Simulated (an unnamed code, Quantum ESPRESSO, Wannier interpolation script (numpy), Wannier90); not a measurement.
# 1 ML V on W(001), 1 substrate layers: anomalous Hall and Nernst conductivities from Wannier functions, part 3 of 3

How large a transverse current does the Berry curvature of 1 ML V on W(001), 1 substrate layers drive, and how does it follow the filling?

Quantum ESPRESSO and Wannier90; PBE, plane waves, spinors with spin–orbit coupling; Wannier interpolation.

So far. Step 2 (The state with spin–orbit coupling): The run ends ferrimagnetic; some typed moments changed sign, turned or fell under 0.15 μB.

## Step 9: Sums over the zone

Level of this step: Wannier interpolation of PBE plane-wave DFT on spinors with spin-orbit coupling, PseudoDojo norm-conserving fully relativistic potentials; rigid bands, intrinsic parts; majority spin along the axis (Wannier interpolation script (numpy)).

Now the model is summed over the zone. Several meshes show the convergence; the finer ones use the symmetry of the state to skip equivalent points.

A script takes Wannier90's subspace and gauge as they are, with no iterations of its own, and reads the exact spin matrices. Pairs of states closer than 0.02 eV are damped in the spin and orbital sums (the key broadening serves the optics alone). Meshes are rounded to multiples of the Wannier mesh, and the results are averaged over the point group, which imposes its zeros and equalities. The key l_leaves_out drops the listed p shells from the orbital operator. The cell holds 15.5 Å along the normal, vacuum included. Logs give S/cm of that cell; tables and results give the sheet's conductance, and components with a current or field along the normal have no meaning. The axis is that of the majority spin, which the programs print as a positive magnetization.

berry.in

```
seed = w
model = wannier90
reduce_mesh = true
fermi_energy = 0.85055
temperature = 300
threads = 2
electrons = 11
moments = -0.000 -0.000 -0.797  -0.000 0.000 1.736
meshes = 52 52 1  112 112 1  164 164 1
outer_window = -5.22 33.52
frozen_window = -5.22 3.85
l_leaves_out = 2 5  # p shells of the metals
broadening = 0.2
plane = -0.5 -0.5 -0.0  1 0 0  0 1 0
plane_points = 61
node_window = 0.2
node_mesh = 14
```

On the command line:

```console
> python berry.py berry.in
```

The program printed:

```text
Wannier interpolation of Berry-phase quantities

 bands 160, functions 36, k-points 16 (4 4 1), neighbours 6
 states in the outer window: 134 to 159; frozen: 19 to 23
 subspace: Omega_I = 35.6681 A^2 [...]; least singular value of the projections 1.12e-01; [...]; share on the trial orbitals 0.9374
 total spread 63.7664 A^2
   n      centre (A)                     spread (A^2)
   1    0.0000    0.0000    7.0616     2.7699
   2    0.0000    0.0000    7.0554     2.5860
   3    0.0000    0.0000    6.8465     3.6440
   4    0.0000    0.0000    6.7149     3.0652
   5    0.0000    0.0000    6.9169     2.8241
   6    0.0000    0.0000    6.8313     2.6725
[...]
sums are averaged over 8 operations of the point group (4 with time reversal)
 Fermi level of the model for 11 electrons at 300 K: 0.8023 eV (-48 meV from the typed one)
 model ready after 2 s

 anomalous Hall conductivity at the Fermi level (S/cm)
   mesh            T = 0: yz          zx          xy    |  T: yz          zx          xy       seconds   points summed
   52   52    1          0.0         0.0      -132.3  |         0.0         0.0       -36.1       3.2      2704
  112  112    1          0.0         0.0      -149.1  |         0.0         0.0       -37.1       2.3      1920
  164  164    1          0.0         0.0      -129.0  |         0.0         0.0       -36.0       4.4      3696
 mesh 52 52 1: spin Hall z:xy x:yz y:zx      72.7     -11.8    -130.9; orbital     838.1    -212.8     413.2; Nernst   0.000   0.000  -0.073
 mesh 112 112 1: spin Hall z:xy x:yz y:zx      74.4     -12.0    -131.6; orbital     836.7    -212.8     413.4; Nernst   0.000   0.000  -0.154
 mesh 164 164 1: spin Hall z:xy x:yz y:zx      74.0     -12.0    -131.7; orbital     836.8    -212.7     413.3; Nernst   0.000   0.000  -0.178
 largest part removed by the averaging on the shifted mesh 52 52 1 (noise of model and mesh): ahc 0, shc 2, ohc 12

 at the Fermi level, T = 300 K: states below 11.000, density of states 2.692 /eV a cell
 anomalous Nernst conductivity yz zx xy (A/(m K)):     0.000     0.000    -0.178
 plasma energies xx yy zz (eV):    2.575    2.575    0.000
 spin moment of the model (muB):    0.000    0.000    0.892
 orbital moment about the atoms (muB):   0.0000   0.0000  -0.0338
 spin Hall conductivity ((hbar/e) S/cm); rows current, columns field
   x         0.0        0.0        0.0
             0.0        0.0      -12.0
             0.0      131.7        0.0
   y         0.0        0.0       12.0
             0.0        0.0        0.0
          -131.7        0.0        0.0
   z         0.0       74.0        0.0
           -74.0        0.0        0.0
             0.0        0.0        0.0
 orbital (atom-centred) Hall conductivity ((hbar/e) S/cm); rows current, columns field
   x         0.0        0.0        0.0
             0.0        0.0     -212.7
             0.0     -413.3        0.0
   y         0.0        0.0      212.7
             0.0        0.0        0.0
           413.3        0.0        0.0
   z         0.0      836.8        0.0
          -836.8        0.0        0.0
             0.0        0.0        0.0
 Berry curvature dipole D_ab:   0.0000  -0.0082   0.0000   0.0082   0.0000   0.0000   0.0000   0.0000   0.0000

[...]
curvature map on 61 x 61 points: largest |Omega| x y z (A^2)       11.9       11.9      242.3

 touching points of neighbouring bands within 0.2 eV: 0 found (0 s; the search isn't exhaustive)
    k (fractional)              lower band  E-EF (eV)  Chern number

 done after 15 s
```

It took 16 s on 2 threads of Arm Neoverse V2, shared host; peak memory 0.24 GiB.

Counting electrons on the dense mesh moves the Fermi energy by -48 meV from the typed one; the mesh and smearing of the self-consistent run and the miss of the model all enter. All sums of the script use the moved value.

The model follows the run's bands within 1.5 eV of the Fermi energy to 25 meV r.m.s. and 173 meV at worst, inside the 50 and 400 meV that were set as limits.

On the meshes from coarse to fine the Hall conductance at 300 K reads -0.145, -0.149 and -0.144 e²/h. The last step changes it by about 3 %.

On the meshes from coarse to fine the spin Hall component z:xy at 300 K reads 0.291, 0.298 and 0.297 (hbar/e) e²/h. The last step changes it by under 1 %, so at the Fermi energy the sum has settled for this model.

T = 300 K, mesh [164, 164, 1]. Table of anomalous Hall conductivity, xy by shift of the Fermi energy, zero at the neutral filling:

| shift of the Fermi energy (eV) | anomalous Hall conductivity, xy (e²/h) |
| --- | --- |
| -1.50 | 0.231 |
| -1.35 | 0.602 |
| -1.20 | 0.176 |
| -1.05 | 0.184 |
| -0.95 | 0.643 |
| -0.80 | -0.835 |
| -0.65 | -0.965 |
| -0.50 | 1.05 |
| -0.35 | -0.556 |
| -0.20 | -0.003 |
| -0.05 | -0.041 |
| 0.00 | -0.144 |
| 0.05 | -0.106 |
| 0.20 | 0.209 |
| 0.35 | 0.277 |
| 0.50 | 1.49 |
| 0.65 | 1.62 |
| 0.80 | 0.026 |
| 0.95 | 0.414 |
| 1.05 | -0.603 |
| 1.20 | -1.05 |
| 1.35 | -0.056 |
| 1.50 | 0.479 |

T = 300 K, mesh [164, 164, 1]. Anomalous Nernst conductivity, xy against shift of the Fermi energy, zero at the neutral filling:

| shift of the Fermi energy (eV) | anomalous Nernst conductivity, xy (nA/K) |
| --- | --- |
| -1.50 | -2.50 |
| -1.40 | 0.304 |
| -1.30 | 1.93 |
| -1.20 | -0.868 |
| -1.10 | 0.085 |
| -1.00 | -1.38 |
| -0.90 | 3.77 |
| -0.80 | 2.25 |
| -0.65 | -5.16 |
| -0.55 | -2.88 |
| -0.45 | 0.842 |
| -0.35 | 5.42 |
| -0.25 | -3.09 |
| -0.15 | -0.887 |
| -0.05 | 1.66 |
| 0.00 | -0.276 |
| 0.05 | 1.71 |
| 0.15 | -3.54 |
| 0.25 | 2.06 |
| 0.35 | -1.62 |
| 0.45 | -2.77 |
| 0.55 | -3.42 |
| 0.65 | 4.61 |
| 0.80 | 1.77 |
| 0.90 | -1.10 |
| 1.00 | 3.49 |
| 1.10 | 1.01 |
| 1.20 | -0.553 |
| 1.30 | -1.88 |
| 1.40 | -2.42 |
| 1.50 | 2.33 |

Bands and moments of 0 K. Table of anomalous Nernst conductivity, xy by T:

| T (K) | anomalous Nernst conductivity, xy (nA/K) |
| --- | --- |
| 50 | -1.20 |
| 100 | -1.91 |
| 150 | -1.98 |
| 200 | -1.55 |
| 300 | -0.276 |
| 400 | 0.632 |
| 500 | 1.02 |

T = 300 K, mesh [164, 164, 1]. Spin Hall conductivity, z:xy against shift of the Fermi energy, zero at the neutral filling:

| shift of the Fermi energy (eV) | spin Hall conductivity, z:xy ((hbar/e) e²/h) |
| --- | --- |
| -1.50 | 1.41 |
| -1.40 | 1.35 |
| -1.30 | 0.523 |
| -1.20 | -0.018 |
| -1.10 | -0.27 |
| -1.00 | 0.226 |
| -0.90 | 0.788 |
| -0.80 | 0.591 |
| -0.65 | 0.026 |
| -0.55 | -0.486 |
| -0.45 | -0.839 |
| -0.35 | -0.4 |
| -0.25 | 0.014 |
| -0.15 | -0.318 |
| -0.05 | 0.21 |
| 0.00 | 0.297 |
| 0.05 | 0.179 |
| 0.15 | 0.074 |
| 0.25 | 0.085 |
| 0.35 | 0.997 |
| 0.45 | 1.35 |
| 0.55 | 1.27 |
| 0.65 | 1.09 |
| 0.80 | 0.819 |
| 0.90 | -0.232 |
| 1.00 | -0.214 |
| 1.10 | -0.156 |
| 1.20 | -0.231 |
| 1.30 | -0.4 |
| 1.40 | -0.085 |
| 1.50 | 0.3 |

Sign(Ω) log10(1 + |Ω|/Å²), Ω along z of the filled states over k along [1.0, 0.0, 0.0] and k along [0.0, 1.0, 0.0].

Values, 12 rows by 16 columns, each cell a mean:
```
 0.04 -0.31 -0.70 -0.55 -0.30  0.20  0.10 -0.21 -0.22  0.09  0.13 -0.33 -0.55 -0.70 -0.32  0.03
-0.51 -0.67 -0.62 -0.39  0.02  0.13 -0.21 -0.66 -0.67 -0.21  0.20  0.15 -0.33 -0.61 -0.66 -0.51
-0.57 -0.51 -0.38 -0.01  0.01  0.11 -0.36 -0.66 -0.67 -0.37  0.10  0.04  0.02 -0.36 -0.47 -0.55
-0.25  0.08 -0.04  0.04  0.06  0.28 -0.89 -0.14 -0.13 -0.91  0.19  0.01  0.08  0.08  0.23 -0.20
 0.19  0.20 -0.09  0.00 -0.39  0.37  0.25  1.14  1.15  0.24  0.34 -0.44 -0.02 -0.05  0.24  0.22
-0.18 -0.39 -0.74 -0.65 -0.50  0.32  1.28  0.93  0.92  1.26  0.31 -0.50 -0.65 -0.76 -0.40 -0.18
-0.20 -0.40 -0.76 -0.65 -0.50  0.32  1.28  0.92  0.92  1.26  0.31 -0.50 -0.65 -0.78 -0.41 -0.19
 0.15  0.22 -0.06 -0.03 -0.45  0.34  0.24  1.12  1.13  0.22  0.32 -0.50 -0.04 -0.03  0.26  0.17
-0.32  0.15  0.07  0.04  0.00  0.22 -0.92 -0.14 -0.14 -0.94  0.13 -0.05  0.08  0.18  0.28 -0.26
-0.58 -0.48 -0.33  0.02  0.07  0.14 -0.39 -0.66 -0.67 -0.39  0.13  0.09  0.05 -0.31 -0.44 -0.55
-0.52 -0.67 -0.61 -0.36  0.16  0.24 -0.21 -0.68 -0.69 -0.22  0.29  0.26 -0.30 -0.59 -0.66 -0.52
 0.03 -0.31 -0.69 -0.51 -0.23  0.26  0.11 -0.21 -0.22  0.10  0.18 -0.26 -0.51 -0.69 -0.32  0.02
```
Columns: k along [1.0, 0.0, 0.0] from -0.5 to 0.5; rows upwards: k along [0.0, 1.0, 0.0] from -0.5 to 0.5.

## Step 10: Spin Hall conductivity by postw90

postw90 gives one component by its own formula, as a check of size and sign.

w.win

```
(the same file with)
berry = true
berry_task = shc
shc_method = qiao
berry_kmesh = 48 48 1
shc_alpha = 1
shc_beta = 2
shc_gamma = 3
kubo_adpt_smr = false
kubo_smr_fixed_en_width = 0.1
fermi_energy_min = -0.1495
fermi_energy_max = 1.8505
fermi_energy_step = 0.1
```

On the command line:

```console
> OMP_NUM_THREADS=1 mpirun -n 2 postw90.x w > shc.out
```

The program printed:

```text
[excerpt: banners, tables of k-points and intermediate centres left out]
                                    SYSTEM
                                    ------
                              Lattice Vectors (Ang)
                    a_1     3.164690   0.000000   0.000000
                    a_2     0.000000   3.164690   0.000000
                    a_3     0.000000   0.000000  15.529173
                   Unit Cell Volume:     155.52875  (Ang^3)
                        Reciprocal-Space Vectors (Ang^-1)
                    b_1     1.985403   0.000000   0.000000
                    b_2     0.000000   1.985403   0.000000
                    b_3     0.000000   0.000000   0.404605
 *----------------------------------------------------------------------------*
 |   Site       Fractional Coordinate          Cartesian Coordinate (Ang)     |
 +----------------------------------------------------------------------------+
 | w    1   0.00000   0.00000   0.45076   |    0.00000   0.00000   6.99999    |
 | v    1   0.50000   0.50000   0.54924   |    1.58234   1.58234   8.52918    |
 *----------------------------------------------------------------------------*
 *-------------------------------- POSTW90 -----------------------------------*
 |  Number of Wannier Functions               :                36             |
 |  Number of electrons per state             :                 1             |
 |  Scissor shift applied to conduction bands :             0.000             |
 |  Number of valence bands                   :       not defined             |
 |  Fermi energy     :      21 steps from   -0.149 to    1.851 eV             |
 |  Output verbosity (1=low, 5=high)          :                 1             |
 |  Timing Level (1=low, 5=high)              :                 1             |
[... cut ...]
 | Completeness relation is fully satisfied [Eq. (B1), PRB 56, 12847 (1997)]  |
 +----------------------------------------------------------------------------+
 |                  b_k Vectors (Ang^-1) and Weights (Ang^2)                  |
 |                  ----------------------------------------                  |
 |            No.         b_k(x)      b_k(y)      b_k(z)        w_b           |
 |            ---        --------------------------------     --------        |
 +----------------------------------------------------------------------------+
 |                           b_k Directions (Ang^-1)                          |
 |                           -----------------------                          |
 |            No.           x           y           z                         |
 |            ---        --------------------------------                     |
 +----------------------------------------------------------------------------+
 Reading restart information from file w.chk :
 written on   at 20:38:27 ... done
 Reading overlaps from w.mmn in get_AA_R
 Computed and read Wannier centres different. This can happen for guiding_centres=T
 Reading spin matrices from w.spn in get_SS_R : Created
 Reading spin matrices from w.spn in get_SHC_R : Created
 Reading overlaps from w.mmn in get_SHC_R
 Properties calculated in module  b e r r y
   * Spin Hall Conductivity
     Qiao's SHC (Phys.Rev.B 98.214402)
     Fermi energy scan
 Calculation started
 Interpolation grid: 48 48 1
 Using fixed smearing
       fixed smearing width    0.100 eV
 Output data files related to Spin Hall conductivity:
   * w-shc-fermiscan.dat
 All done: postw90 exiting
```

T = 0 K, mesh [48, 48, 1]. Spin Hall conductivity, z:xy against shift of the Fermi energy, zero at the Fermi energy typed for the model:

| shift of the Fermi energy (eV) | spin Hall conductivity, z:xy ((hbar/e) e²/h) |
| --- | --- |
| -1.000 | 0.24 |
| -0.900 | 0.554 |
| -0.800 | 0.144 |
| -0.700 | 0.019 |
| -0.600 | -0.487 |
| -0.500 | -0.706 |
| -0.400 | -0.347 |
| -0.300 | 0.05 |
| -0.200 | -0.271 |
| -0.100 | 0.094 |
| 0.000 | -0.083 |
| 0.100 | -0.101 |
| 0.200 | 0.055 |
| 0.300 | 0.847 |
| 0.400 | 1.11 |
| 0.500 | 0.998 |
| 0.600 | 0.803 |
| 0.700 | 1.03 |
| 0.800 | 0.339 |
| 0.900 | -0.219 |
| 1.000 | -0.203 |

The scan is centred on the Fermi energy typed for the model. At zero temperature and on this coarse mesh it is a rough check: at zero shift it gives -0.083 against 0.297 from the script's dense sum, whose Fermi energy is moved by -48 meV, the other sign, so this small value isn't confirmed.

## Step 11: Size in conductance quanta

The log gives -36.0 S/cm for a cell 15.53 Å high. A sheet's conductance is that value times the height: -36.0 S/cm × 15.53×10⁻⁸ cm = -0.560×10⁻⁵ S. One quantum is e²/h = 3.874×10⁻⁵ S, so the sheet carries -0.144 e²/h, whatever the vacuum.

## Step 12: Results

| Item | Value |
| --- | --- |
| state | ferrimagnetic |
| anomalous Hall conductivity at 300 K, σ_xy | -0.144 e²/h |
| anomalous Nernst conductivity at 300 K, α_xy | -0.276 nA/K |
| spin Hall conductivity z:xy (spin:current,field) at 300 K | 0.297 (hbar/e) e²/h |
| Wannier functions | 36, miss along the path 25 meV r.m.s. near the Fermi energy |

**Reading.** At 300 K the intrinsic Hall conductivity of the sheet is -0.144 e²/h. The spin Hall conductivity z:xy is 0.297 (hbar/e) e²/h. Within ±1.0 eV this spin Hall component is largest in size, about 1.4, with the Fermi energy shifted by 0.40 eV, and it changes sign in that range; away from zero shift the mesh wasn't checked. In doubt: the spin Hall value (on a common mesh the model from a second program gives 0.112 against 0.297 for one component). A shift of the Fermi energy by ±0.1 eV moves the largest component between -0.742 and 0.31 e²/h, so doping, disorder or another functional can change it much. The curvature is concentrated in small spots (up to 242 Å² on the map), which is why the sums need dense meshes. In the results only the spin Hall component with the spin along the moments is given; where spin–orbit splittings are small, it also hangs on the damping of close pairs (0.02 eV here). Only the intrinsic part is computed; wherever there are carriers, scattering adds side-jump and skew parts of either sign. The typed pattern was not held in full, so the values belong to the state that it reached, which need be neither the lowest nor the measured one. The atoms were not relaxed.

[Logs and program files are shortened in this print: banners, set-up blocks, solver, clock and traceback lines can be left out without a mark of their own.]

[Logs are printed without paths, hosts, clocks, repeated set-up lines and the standing remarks that a program may print on its own settings, such as how far it seeks lower states.]

[Hosts, paths, dates, database ids (printed as entryN), source tags and the programs' standing remarks are cut or masked in the printed files.]

[Where a cell is said to come from a database of computed structures, the database is the Materials Project.]

[Lattice constants of own cells that a recipe calls measured were typed without a cited source.]

[This study's Quantum ESPRESSO runs used version 7.5.]
